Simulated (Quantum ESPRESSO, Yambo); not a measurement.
Planning a run of Yambo 5.3.0 on AlP (honeycomb monolayer). The input:

```
HF_and_locXC
rim_cut
RandQpts= 3000000
RandGvec= 100 RL
CUTGeo= "slab z"
EXXRLvcs= 36 Ry
VXCRLvcs= 144 Ry
% QPkrange
 7 | 7 | 3 | 6 |
 1 | 1 | 3 | 6 |
 4 | 4 | 3 | 6 |
%
```

```sh
OMP_NUM_THREADS=1 mpirun -n 4 yambo -F gw5.in -J gw5 -C gw5 > gw5.log
```

The stored states that it reads are on a 6×6×1 mesh. The cell holds 2 atoms: 1 Al and 1 P. Its edges and angles: a = 3.940 Å, b = 3.940 Å, c = 14.000 Å, α = 90.0°, β = 90.0°, γ = 120.0°. Vacuum lies along c.

Question: Estimate wall time and host memory on 4 MPI ranks of Arm Neoverse V1, shared host.

It took 19 s; on shared hardware allow 9.6 s to 38 s. Peak host memory was 1.2 GiB.

The screening grows as filled bands × empty bands × pairs of k points, times the square of the screening basis for the matrix.

[Paths, hosts, dates, memory and timing lines, banners, echoed tables and standing remarks are left out of the program output.]

[Logs are printed without paths, hosts, clocks, repeated set-up lines and the standing remarks that a program may print on its own settings, such as how far it seeks lower states.]

[Runs of the session that timed out or met a known fault of the program may be left out.]

[Hosts, paths, dates, database ids (printed as entryN), source tags and the programs' standing remarks are cut or masked in the printed files.]

[This study's Quantum ESPRESSO runs used version 7.5.]
